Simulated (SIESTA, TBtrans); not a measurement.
# Transport through two Pd(111) faces with their outer planes 2.6 Å apart, first of a series, part 3 of 3

How does the conductance change along a series of junctions, the first being two Pd(111) faces with their outer planes 2.6 Å apart? The current runs along the third cell vector; the first and last atoms are layers of the leads.

SIESTA 5.4.2 and TBtrans 5.4.2; PBEsol, numerical atomic orbitals (DZP), PseudoDojo norm-conserving files converted to PSML; Green functions with half-infinite leads (the session's first sound run).

So far, conductance (G₀): step 4 (transmission at zero bias, case gap 2.6 Å) 1.19; step 6 (another cell, case gap 3.1 Å) 0.786; step 8 (another cell, case gap 3.6 Å) 0.460.

In doubt: a PseudoDojo file used here is known to give poor structures and forces (steps 4, 6, 8, 9, 10, 11, 12, 13), which bears on pressures, cells, forces and phonons.

## (9) Self-consistent junction, 0 V, case gap 4.1 Å

This step: PBEsol, numerical atomic orbitals (DZP), PseudoDojo norm-conserving files converted to PSML; periodic run of the junction (SIESTA 5.4.2).

Changed here: gap 4.1 Å.

Input file DEV.fdf:

```
SystemLabel DEV
NumberOfAtoms 12
NumberOfSpecies 1
%block ChemicalSpeciesLabel
  1 46 Pd
%endblock ChemicalSpeciesLabel
LatticeConstant 1.0 Ang
%block LatticeVectors
  2.786001 0.000000 0.000000
  1.393000 2.412747 0.000000
  0.000000 0.000000 29.122361
%endblock LatticeVectors
AtomicCoordinatesFormat Ang
%block AtomicCoordinatesAndAtomicSpecies
  0.000000 0.000000 1.137380 1
  1.393000 0.804249 3.412140 1
  2.786001 1.608498 5.686900 1
  0.000000 0.000000 7.961660 1
  1.393000 0.804249 10.236420 1
  2.786001 1.608498 12.511180 1
  0.000000 0.000000 16.611180 1
  1.393000 0.804249 18.885940 1
  2.786001 1.608498 21.160700 1
  0.000000 0.000000 23.435461 1
  1.393000 0.804249 25.710221 1
  2.786001 1.608498 27.984981 1
%endblock AtomicCoordinatesAndAtomicSpecies
XC.Functional GGA
XC.Authors PBEsol
PAO.BasisSize DZP
PAO.EnergyShift 0.01 Ry
PAO.SplitNorm 0.15
Mesh.Cutoff 300 Ry
ElectronicTemperature 300 K
Spin non-polarized
MaxSCFIterations 200
SCF.MustConverge true
SCF.DM.Tolerance 0.0001
SCF.H.Tolerance 0.001 eV
SCF.Mixer.Method Pulay
SCF.Mixer.Weight 0.05
SCF.Mixer.History 10
WriteMullikenPop 1
%block kgrid.MonkhorstPack
  10 0 0 0.0
  0 10 0 0.0
  0 0 2 0.0
%endblock kgrid.MonkhorstPack
%block TS.Elecs
  Left
  Right
%endblock TS.Elecs
%block TS.Elec.Left
  HS ELEC.TSHS
  DM-init bulk
  chemical-potential Left
  semi-inf-direction -A3
  electrode-position 1
  bulk true
  Eta 0.0001 eV
  Out-of-core true
  tbt.Out-of-core false
%endblock TS.Elec.Left
%block TS.Elec.Right
  HS ELEC.TSHS
  DM-init bulk
  chemical-potential Right
  semi-inf-direction +A3
  electrode-position end -1
  bulk true
  Eta 0.0001 eV
  Out-of-core true
  tbt.Out-of-core false
%endblock TS.Elec.Right
%block TS.ChemPots
  Left
  Right
%endblock TS.ChemPots
%block TS.ChemPot.Left
  mu V/2
  contour.eq
    begin
      C-Left
      T-Left
    end
%endblock TS.ChemPot.Left
%block TS.Contour.C-Left
  part circle
  from -110.0 eV + V/2 to -10 kT + V/2
  points 40
  method g-legendre
%endblock TS.Contour.C-Left
%block TS.Contour.T-Left
  part tail
  from prev to inf
  points 10
  method g-fermi
%endblock TS.Contour.T-Left
%block TS.ChemPot.Right
  mu -V/2
  contour.eq
    begin
      C-Right
      T-Right
    end
%endblock TS.ChemPot.Right
%block TS.Contour.C-Right
  part circle
  from -110.0 eV - V/2 to -10 kT - V/2
  points 40
  method g-legendre
%endblock TS.Contour.C-Right
%block TS.Contour.T-Right
  part tail
  from prev to inf
  points 10
  method g-fermi
%endblock TS.Contour.T-Right
TS.Elecs.Neglect.Principal true
TS.Contours.Eq.Pole 2.5 eV
%block TS.Contours.nEq
  neq
%endblock TS.Contours.nEq
%block TS.Contour.nEq.neq
  part line
  from -|V|/2 - 5 kT to |V|/2 + 5 kT
  delta 0.02 eV
  method mid-rule
%endblock TS.Contour.nEq.neq
Diag.ParallelOverK true
SaveElectrostaticPotential true
DM.UseSaveDM true
SolutionMethod diagon
TS.HS.Save true
```

On the command line:

```
$ OMP_NUM_THREADS=1 mpirun -n 4 siesta DEV.fdf > s3.scf0.out
```

What it wrote:

```text
[...]
initatomlists: Number of atoms, orbitals, and projectors:     12   228   216
siesta: k-grid: Number of k-points = 116
Attempting to read DM from file... Failed...
InitMesh: MESH = 30 x 30 x 320 = 288000
[...]
iscf     Eharris(eV)        E_KS(eV)     FreeEng(eV)     dDmax    Ef(eV) dHmax(eV)
[...]
scf:   31   -44023.705185   -44023.705194   -44023.773047  0.000064 -5.578441  0.002592
   scf:   32   -44023.705162   -44023.705178   -44023.773047  0.000092 -5.578621  0.004868
   scf:   33   -44023.705168   -44023.705173   -44023.773047  0.000058 -5.578799  0.002569
   scf:   34   -44023.705188   -44023.705181   -44023.773047  0.000039 -5.578866  0.000838
[...]
SCF Convergence by DM+H criterion
max |DM_out - DM_in|         :     0.0000386435
max |H_out - H_in|      (eV) :     0.0008375478
SCF cycle converged after 34 iterations
siesta:         Total =  -44023.705181
siesta:         Fermi =      -5.578866
Job completed
```

Elapsed: 69 s, on 4 MPI ranks of Arm Neoverse V2, shared host; peak memory 0.91 GiB.

Counted from each run's Fermi level, the end layer's on-site energies lie 0.0079 eV from those of the bulk electrode, a small step on average.

## (10) T(E) at 0 V, case gap 4.1 Å

This step: PBEsol, numerical atomic orbitals (DZP), PseudoDojo norm-conserving files converted to PSML; Hamiltonian of the periodic cell between leads' self-energies (TBtrans 5.4.2).

Input file TBT.fdf:

```
TS.Voltage 0 eV
TBT.HS DEV.TSHS
%block TBT.k
  18 0 0 0.0
  0 18 0 0.0
  0 0 1 0.0
%endblock TBT.k
%block TBT.Contour.line
  from -1.02 eV to 1.02 eV
  delta 0.04 eV
  method mid-rule
%endblock TBT.Contour.line
TBT.T.Bulk true
TBT.DOS.Gf true
TBT.T.Eig 0
TBT.Elecs.Eta 0.0001 eV
%include DEV.fdf
```

On the command line:

```
$ OMP_NUM_THREADS=1 mpirun -n 4 tbtrans TBT.fdf > s3.tbt0.out
```

What it wrote:

```text
[set-up: chosen lines alone; mixer, timer, moment and ruler lines and repeats of a warning are left out throughout]
                           *  WELCOME TO TBtrans  *
reinit: Reading from file TBT.fdf
reinit: System Label: DEV
tbt: Number of transport k-points = 164
tbt: Electronic temperature (reference)             =  300.0000 K
tbt: No applied bias
tbt:           >> Electrodes <<
tbt: >> Left
tbt:   Chemical shift                               =    0.000000 eV
tbt:   Electronic temperature                       =  300.000000 K
[...]
tbt:   Chemical shift                               =    0.000000 eV
tbt:   Electronic temperature                       =  300.000000 K
tbt:   Electrode self-energy imaginary Eta          =  0.1000E-03 eV
ts:              >> TBtrans contour <<
 Left principal cell is perfect!
 Right principal cell is perfect!
Region (6): [A]-device
  [ 4 -- 9 ]
  [ 1 -- 3 ]
  [ 4 -- 6 ]
  [ 10 -- 12 ]
  [ 7 -- 9 ]
Region (4): [TRI] device region
tbt: [memory] sum of electrode and sparse: 4.654 MB
tbt: Estimated file size of DEV.TBT.nc: 7.380 MB
[...]
Currents (ensure entire Fermi function window):
Left -> Right, V [V] / I [A]:  0.00000     V /  0.00000     A
Left -> Right, V [V] / P [W]:  0.00000     V /  0.00000     W
```

Run time: 42 s. Hardware: 4 MPI ranks; peak memory 0.21 GiB.

One spin. Transmission against energy, zero at the Fermi level:

energy (eV), transmission and a bar from the least value:
```
   -1.000      0.252 #############
   -0.920      0.285 ##################
   -0.840      0.353 #############################
   -0.800      0.308 ######################
   -0.720      0.329 #########################
   -0.680      0.358 ##############################
   -0.600      0.315 #######################
   -0.520      0.323 #########################
   -0.440      0.293 ####################
   -0.320      0.333 ##########################
   -0.280      0.344 ############################
   -0.240      0.310 ######################
   -0.160      0.316 #######################
   -0.040      0.234 ##########
    0.000      0.227 #########
    0.040      0.217 ########
    0.160      0.178 ##
    0.240      0.170 
    0.320      0.168 
    0.440      0.171 
    0.520      0.172 #
    0.600      0.186 ###
    0.720      0.197 #####
    0.800      0.202 #####
    0.920      0.210 #######
    1.000      0.215 #######
```

The conductance is 0.230 G0, 0.19 times that of the case gap 2.6 Å. Per area that is a resistance of 0.00377 Ω µm², or 3.17 fΩ m² once the contact resistance of the lead's 1.440 channels (thermal mean) is taken off.

## (11) Self-consistent junction, 0 V, case gap 4.6 Å

This step: PBEsol, numerical atomic orbitals (DZP), PseudoDojo norm-conserving files converted to PSML; periodic run of the junction (SIESTA 5.4.2).

Changed here: gap 4.6 Å.

Changes to DEV.fdf since step 9:

```diff
@@ -10,3 +10,3 @@
   1.393000 2.412747 0.000000
-  0.000000 0.000000 29.122361
+  0.000000 0.000000 29.622361
 %endblock LatticeVectors
@@ -20,8 +20,8 @@
   2.786001 1.608498 12.511180 1
-  0.000000 0.000000 16.611180 1
-  1.393000 0.804249 18.885940 1
-  2.786001 1.608498 21.160700 1
-  0.000000 0.000000 23.435461 1
-  1.393000 0.804249 25.710221 1
-  2.786001 1.608498 27.984981 1
+  0.000000 0.000000 17.111180 1
+  1.393000 0.804249 19.385940 1
+  2.786001 1.608498 21.660700 1
+  0.000000 0.000000 23.935461 1
+  1.393000 0.804249 26.210221 1
+  2.786001 1.608498 28.484981 1
 %endblock AtomicCoordinatesAndAtomicSpecies
```

On the command line:

```
$ OMP_NUM_THREADS=1 mpirun -n 4 siesta DEV.fdf > s4.scf0.out
```

What it wrote:

```text
[...]
initatomlists: Number of atoms, orbitals, and projectors:     12   228   216
siesta: k-grid: Number of k-points = 116
Attempting to read DM from file... Failed...
InitMesh: MESH = 30 x 30 x 320 = 288000
[...]
iscf     Eharris(eV)        E_KS(eV)     FreeEng(eV)     dDmax    Ef(eV) dHmax(eV)
[...]
scf:   40   -44023.602982   -44023.602982   -44023.669970  0.000035 -5.567026  0.003806
   scf:   41   -44023.603005   -44023.602994   -44023.669970  0.000037 -5.566963  0.002188
   scf:   42   -44023.602992   -44023.602993   -44023.669970  0.000026 -5.566996  0.001400
   scf:   43   -44023.603002   -44023.602998   -44023.669970  0.000046 -5.567129  0.000504
[...]
SCF Convergence by DM+H criterion
max |DM_out - DM_in|         :     0.0000455962
max |H_out - H_in|      (eV) :     0.0005039408
SCF cycle converged after 43 iterations
siesta:         Total =  -44023.602998
siesta:         Fermi =      -5.567129
Job completed
```

The job ended after 87 s (4 MPI ranks; peak memory 0.9 GiB).

Counted from each run's Fermi level, the end layer's on-site energies lie 0.0086 eV from those of the bulk electrode, a small step on average.

## (12) Transmission at zero bias, case gap 4.6 Å

This step: PBEsol, numerical atomic orbitals (DZP), PseudoDojo norm-conserving files converted to PSML; Hamiltonian of the periodic cell between leads' self-energies (TBtrans 5.4.2).

TBT.fdf is that of step 10.

On the command line:

```
$ OMP_NUM_THREADS=1 mpirun -n 4 tbtrans TBT.fdf > s4.tbt0.out
```

What it wrote:

```text
[set-up: chosen lines alone; mixer, timer, moment and ruler lines and repeats of a warning are left out throughout]
                           *  WELCOME TO TBtrans  *
reinit: Reading from file TBT.fdf
reinit: System Label: DEV
tbt: Number of transport k-points = 164
tbt: Electronic temperature (reference)             =  300.0000 K
tbt: No applied bias
tbt:           >> Electrodes <<
tbt: >> Left
tbt:   Chemical shift                               =    0.000000 eV
tbt:   Electronic temperature                       =  300.000000 K
[...]
tbt:   Chemical shift                               =    0.000000 eV
tbt:   Electronic temperature                       =  300.000000 K
tbt:   Electrode self-energy imaginary Eta          =  0.1000E-03 eV
ts:              >> TBtrans contour <<
 Left principal cell is perfect!
 Right principal cell is perfect!
Region (6): [A]-device
  [ 4 -- 9 ]
  [ 1 -- 3 ]
  [ 4 -- 6 ]
  [ 10 -- 12 ]
  [ 7 -- 9 ]
Region (4): [TRI] device region
tbt: [memory] sum of electrode and sparse: 4.623 MB
tbt: Estimated file size of DEV.TBT.nc: 7.380 MB
[...]
Currents (ensure entire Fermi function window):
Left -> Right, V [V] / I [A]:  0.00000     V /  0.00000     A
Left -> Right, V [V] / P [W]:  0.00000     V /  0.00000     W
```

The job ended after 42 s (4 MPI ranks; peak memory 0.22 GiB).

One spin. Transmission against energy, zero at the Fermi level:

energy (eV), transmission and a bar from the least value:
```
   -1.000      0.114 ##########
   -0.920      0.163 #########################
   -0.880      0.179 ##############################
   -0.800      0.151 ######################
   -0.720      0.154 ######################
   -0.680      0.161 #########################
   -0.600      0.139 ##################
   -0.520      0.167 ##########################
   -0.440      0.125 ##############
   -0.320      0.139 ##################
   -0.280      0.144 ###################
   -0.240      0.131 ################
   -0.160      0.132 ################
   -0.040      0.097 #####
    0.000      0.093 ####
    0.040      0.089 ###
    0.160      0.081 
    0.240      0.080 
    0.320      0.081 
    0.440      0.083 #
    0.520      0.086 ##
    0.600      0.093 ####
    0.720      0.099 ######
    0.800      0.103 #######
    0.920      0.110 #########
    1.000      0.114 ##########
```

The conductance is 0.0954 G0, 0.080 times that of the case gap 2.6 Å. Per area that is a resistance of 0.00910 Ω µm², or 8.49 fΩ m² once the contact resistance of the lead's 1.440 channels (thermal mean) is taken off.

## (13) Self-consistent junction, 0 V, case gap 5.2 Å

This step: PBEsol, numerical atomic orbitals (DZP), PseudoDojo norm-conserving files converted to PSML; periodic run of the junction (SIESTA 5.4.2).

Changed here: gap 5.2 Å.

Changes to DEV.fdf since step 11:

```diff
@@ -10,3 +10,3 @@
   1.393000 2.412747 0.000000
-  0.000000 0.000000 29.622361
+  0.000000 0.000000 30.222361
 %endblock LatticeVectors
@@ -20,8 +20,8 @@
   2.786001 1.608498 12.511180 1
-  0.000000 0.000000 17.111180 1
-  1.393000 0.804249 19.385940 1
-  2.786001 1.608498 21.660700 1
-  0.000000 0.000000 23.935461 1
-  1.393000 0.804249 26.210221 1
-  2.786001 1.608498 28.484981 1
+  0.000000 0.000000 17.711180 1
+  1.393000 0.804249 19.985940 1
+  2.786001 1.608498 22.260700 1
+  0.000000 0.000000 24.535461 1
+  1.393000 0.804249 26.810221 1
+  2.786001 1.608498 29.084981 1
 %endblock AtomicCoordinatesAndAtomicSpecies
```

On the command line:

```
$ OMP_NUM_THREADS=1 mpirun -n 4 siesta DEV.fdf > s5.scf0.out
```

What it wrote:

```text
[...]
initatomlists: Number of atoms, orbitals, and projectors:     12   228   216
siesta: k-grid: Number of k-points = 116
Attempting to read DM from file... Failed...
InitMesh: MESH = 30 x 30 x 320 = 288000
[...]
iscf     Eharris(eV)        E_KS(eV)     FreeEng(eV)     dDmax    Ef(eV) dHmax(eV)
[...]
scf:   34   -44023.538847   -44023.538844   -44023.605320  0.000106 -5.552994  0.004961
   scf:   35   -44023.538808   -44023.538826   -44023.605320  0.000071 -5.553025  0.002534
   scf:   36   -44023.538806   -44023.538816   -44023.605321  0.000073 -5.553420  0.001633
   scf:   37   -44023.538802   -44023.538809   -44023.605321  0.000037 -5.553494  0.000435
[...]
SCF Convergence by DM+H criterion
max |DM_out - DM_in|         :     0.0000365172
max |H_out - H_in|      (eV) :     0.0004354738
SCF cycle converged after 37 iterations
siesta:         Total =  -44023.538809
siesta:         Fermi =      -5.553494
Job completed
```

Run time: 74 s. Hardware: 4 MPI ranks; peak memory 0.9 GiB.

Counted from each run's Fermi level, the end layer's on-site energies lie 0.0089 eV from those of the bulk electrode, a small step on average.

## (14) T(E) at 0 V, case gap 5.2 Å

This step: PBEsol, numerical atomic orbitals (DZP), PseudoDojo norm-conserving files converted to PSML; Hamiltonian of the periodic cell between leads' self-energies (TBtrans 5.4.2).

TBT.fdf is that of step 12.

On the command line:

```
$ OMP_NUM_THREADS=1 mpirun -n 4 tbtrans TBT.fdf > s5.tbt0.out
```

What it wrote:

```text
[set-up: chosen lines alone; mixer, timer, moment and ruler lines and repeats of a warning are left out throughout]
                           *  WELCOME TO TBtrans  *
reinit: Reading from file TBT.fdf
reinit: System Label: DEV
tbt: Number of transport k-points = 164
tbt: Electronic temperature (reference)             =  300.0000 K
tbt: No applied bias
tbt:           >> Electrodes <<
tbt: >> Left
tbt:   Chemical shift                               =    0.000000 eV
tbt:   Electronic temperature                       =  300.000000 K
[...]
tbt:   Chemical shift                               =    0.000000 eV
tbt:   Electronic temperature                       =  300.000000 K
tbt:   Electrode self-energy imaginary Eta          =  0.1000E-03 eV
ts:              >> TBtrans contour <<
 Left principal cell is perfect!
 Right principal cell is perfect!
Region (6): [A]-device
  [ 4 -- 9 ]
  [ 1 -- 3 ]
  [ 4 -- 6 ]
  [ 10 -- 12 ]
  [ 7 -- 9 ]
Region (4): [TRI] device region
tbt: [memory] sum of electrode and sparse: 4.601 MB
tbt: Estimated file size of DEV.TBT.nc: 7.380 MB
[...]
Currents (ensure entire Fermi function window):
Left -> Right, V [V] / I [A]:  0.00000     V /  0.00000     A
Left -> Right, V [V] / P [W]:  0.00000     V /  0.00000     W
```

The job ended after 42 s (4 MPI ranks; peak memory 0.23 GiB).

One spin. Transmission against energy, zero at the Fermi level:

| energy (eV) | transmission |
| --- | --- |
| -1.000 | 0.0384 |
| -0.920 | 0.0546 |
| -0.880 | 0.0918 |
| -0.800 | 0.0577 |
| -0.720 | 0.0622 |
| -0.640 | 0.0581 |
| -0.600 | 0.0496 |
| -0.520 | 0.0586 |
| -0.440 | 0.0368 |
| -0.360 | 0.0521 |
| -0.320 | 0.0521 |
| -0.240 | 0.0450 |
| -0.160 | 0.0437 |
| -0.120 | 0.0395 |
| -0.040 | 0.0313 |
| 0.000 | 0.0302 |
| 0.040 | 0.0292 |
| 0.120 | 0.0276 |
| 0.160 | 0.0277 |
| 0.240 | 0.0279 |
| 0.320 | 0.0287 |
| 0.360 | 0.0293 |
| 0.440 | 0.0305 |
| 0.520 | 0.0319 |
| 0.600 | 0.0345 |
| 0.640 | 0.0356 |
| 0.720 | 0.0378 |
| 0.800 | 0.0401 |
| 0.880 | 0.0426 |
| 0.920 | 0.0440 |
| 1.000 | 0.0469 |

The conductance is 0.0311 G0, 0.026 times that of the case gap 2.6 Å. Per area that is a resistance of 0.0279 Ω µm².

## (15) Comparing the runs

The series side by side:

| case | conductance (G₀) |
| --- | --- |
| gap 2.6 Å | 1.186 |
| gap 3.1 Å | 0.7859 |
| gap 3.6 Å | 0.4598 |
| gap 4.1 Å | 0.2301 |
| gap 4.6 Å | 0.09537 |
| gap 5.2 Å | 0.03109 |

The runs together. Transmission against energy, zero at the Fermi level:

| energy (eV) | gap 2.6 Å | gap 3.1 Å | gap 3.6 Å | gap 4.1 Å | gap 4.6 Å | gap 5.2 Å |
| --- | --- | --- | --- | --- | --- | --- |
| -1.000 | 1.42 | 0.714 | 0.437 | 0.252 | 0.114 | 0.0384 |
| -0.920 | 1.42 | 0.719 | 0.424 | 0.285 | 0.163 | 0.0546 |
| -0.840 | 1.46 | 0.892 | 0.592 | 0.353 | 0.167 | 0.0591 |
| -0.760 | 1.54 | 0.944 | 0.582 | 0.301 | 0.145 | 0.0597 |
| -0.680 | 1.57 | 0.940 | 0.641 | 0.358 | 0.161 | 0.0623 |
| -0.600 | 1.57 | 0.989 | 0.603 | 0.315 | 0.139 | 0.0496 |
| -0.520 | 1.52 | 0.964 | 0.598 | 0.323 | 0.167 | 0.0586 |
| -0.440 | 1.56 | 0.994 | 0.596 | 0.293 | 0.125 | 0.0368 |
| -0.360 | 1.62 | 1.01 | 0.591 | 0.292 | 0.127 | 0.0521 |
| -0.280 | 1.69 | 1.05 | 0.653 | 0.344 | 0.144 | 0.0497 |
| -0.240 | 1.70 | 1.07 | 0.626 | 0.310 | 0.131 | 0.0450 |
| -0.200 | 1.65 | 1.01 | 0.579 | 0.293 | 0.126 | 0.0424 |
| -0.120 | 1.56 | 0.977 | 0.558 | 0.289 | 0.122 | 0.0395 |
| -0.040 | 1.34 | 0.863 | 0.474 | 0.234 | 0.0971 | 0.0313 |
| 0.000 | 1.22 | 0.803 | 0.460 | 0.227 | 0.0930 | 0.0302 |
| 0.040 | 0.994 | 0.702 | 0.453 | 0.217 | 0.0891 | 0.0292 |
| 0.120 | 0.855 | 0.595 | 0.350 | 0.183 | 0.0813 | 0.0276 |
| 0.200 | 0.628 | 0.473 | 0.309 | 0.172 | 0.0797 | 0.0276 |
| 0.280 | 0.468 | 0.404 | 0.291 | 0.167 | 0.0800 | 0.0282 |
| 0.360 | 0.472 | 0.409 | 0.292 | 0.169 | 0.0815 | 0.0293 |
| 0.440 | 0.497 | 0.416 | 0.295 | 0.171 | 0.0834 | 0.0305 |
| 0.520 | 0.480 | 0.399 | 0.289 | 0.172 | 0.0857 | 0.0319 |
| 0.600 | 0.513 | 0.445 | 0.316 | 0.186 | 0.0926 | 0.0345 |
| 0.680 | 0.522 | 0.458 | 0.330 | 0.194 | 0.0974 | 0.0367 |
| 0.760 | 0.552 | 0.470 | 0.338 | 0.200 | 0.101 | 0.0390 |
| 0.840 | 0.560 | 0.478 | 0.343 | 0.205 | 0.105 | 0.0413 |
| 0.920 | 0.563 | 0.485 | 0.349 | 0.210 | 0.110 | 0.0440 |
| 1.000 | 0.566 | 0.492 | 0.355 | 0.215 | 0.114 | 0.0469 |

## (16) The series

This step: conductance over a series of junctions (SIESTA post-processed).

The members are gathered to read the trend.

Conductance against gap:

| gap (Å) | conductance (G0 = 2e²/h, a cell) |
| --- | --- |
| 2.60 | 1.19 |
| 3.10 | 0.786 |
| 3.60 | 0.460 |
| 4.10 | 0.230 |
| 4.60 | 0.0954 |
| 5.20 | 0.0311 |

## (17) Outcome

```
conductance, gap 2.6 Å : 1.19 G₀
conductance, gap 5.2 Å : 0.0311 G₀
```

What this shows: The conductance goes from 1.19 to 0.0311 G0 as the gap goes from 2.6 to 5.2 Å, falling at every step. Past the first member it decays as exp(−βx) with β = 1.55 per Å. By hand from the second and last members: ln(0.786 / 0.0311) / (5.2 − 3.1) = 1.54. The slope over the last step, 1.87 per Å, answers to an apparent barrier (β/1.025)² of 3.3 eV; the slopes between members are 0.82, 1.1, 1.4, 1.8, 1.9 per Å, so the figure is rough. In the case gap 2.6 Å the junction passes 82 % of what the lead's channels allow. The geometry stands as built, unrelaxed; at zero bias the first case bears forces up to 0.84 eV/Å on atoms away from the electrode layers. In the case gap 5.2 Å T(E) doesn't run one way near the Fermi level; it lies from 0.029 to 0.040 within 0.08 eV. The transverse mesh and the energy step were not refined, so the conductance is not shown to be converged. Of the session's 19 records, 5 are not shown: repeated electrode runs and relaxations, cycles of the same form as earlier ones, some side tests of settings, or summaries that rest on unsound runs.

[Logs are printed without paths, hosts, clocks, repeated set-up lines and the standing remarks that a program may print on its own settings, such as how far it seeks lower states.]

[Hosts, paths, dates, database ids (printed as entryN), source tags and the programs' standing remarks are cut or masked in the printed files.]

[The hand estimate by Mott's formula is printed only where it lies within 25 % of the full integral.]
